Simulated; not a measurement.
# Does disorder add resistance in series? Ru(0001) layers with 75 % Cu

Two lengths of the disordered region are known. What area resistance does the third give?

Set-up. Plane waves with PAW datasets at their recommended cutoffs (420 eV for most), Fermi-Dirac smearing; ballistic transmission by layer matching. The area resistance is RA = A (h/2e²)(1/T − 1/N), with T the zone-mean transmission per spin and N the lead's channels, both averaged over a few energies near the Fermi level; for magnets each spin is taken apart, with h/e², and the two conduct in parallel. Lateral cell 2x2, PBE, a fresh random draw for each length.

The runs, with one result withheld:

| length (Å) | channels N | RA (fΩ m²) |
| --- | --- | --- |
| 4.28 | 5.440 | 1.11 |
| 12.8 | 5.460 | 2.91 |
| 21.4 | 5.480 | ? |

Worked fit:

Ohm's law makes RA linear in the length: the slope is (2.91 − 1.11)/(12.8 − 4.28) = 0.210 fΩ m² per Å, or 210 µΩ cm. Then 2.91 + 0.210 × 8.56. Predicted: 4.71 fΩ m².

**The withheld run.**

4.18 fΩ m², so the prediction is 13 % too high. The three lengths together give 179 µΩ cm. The two increments are 1.8 and 1.3 fΩ m²; with one draw for each length, their difference can't be told from scatter.

**Limits.** The scatterers repeat sideways with the small cell. The slope is a raw one; a model of isotropic scattering puts it 1.00 times the bulk value over these lengths. Atoms sit unrelaxed on the host's lattice, and the pair may not mix at random in practice.

Measured cost of this study's runs, whether or not they are used above (SCF and transmission, PBE, k-mesh 5×5×1, cutoff 420 eV), all on 4 threads of Intel Xeon Platinum 8375C at 2.90GHz (Ice Lake), shared host:

| formula | atoms | wall time |
| --- | --- | --- |
| CuRu7 | 48 | 2.8 min |
| Cu9Ru23 | 64 | 9.9 min |
| Cu3Ru5 | 80 | 17 min |
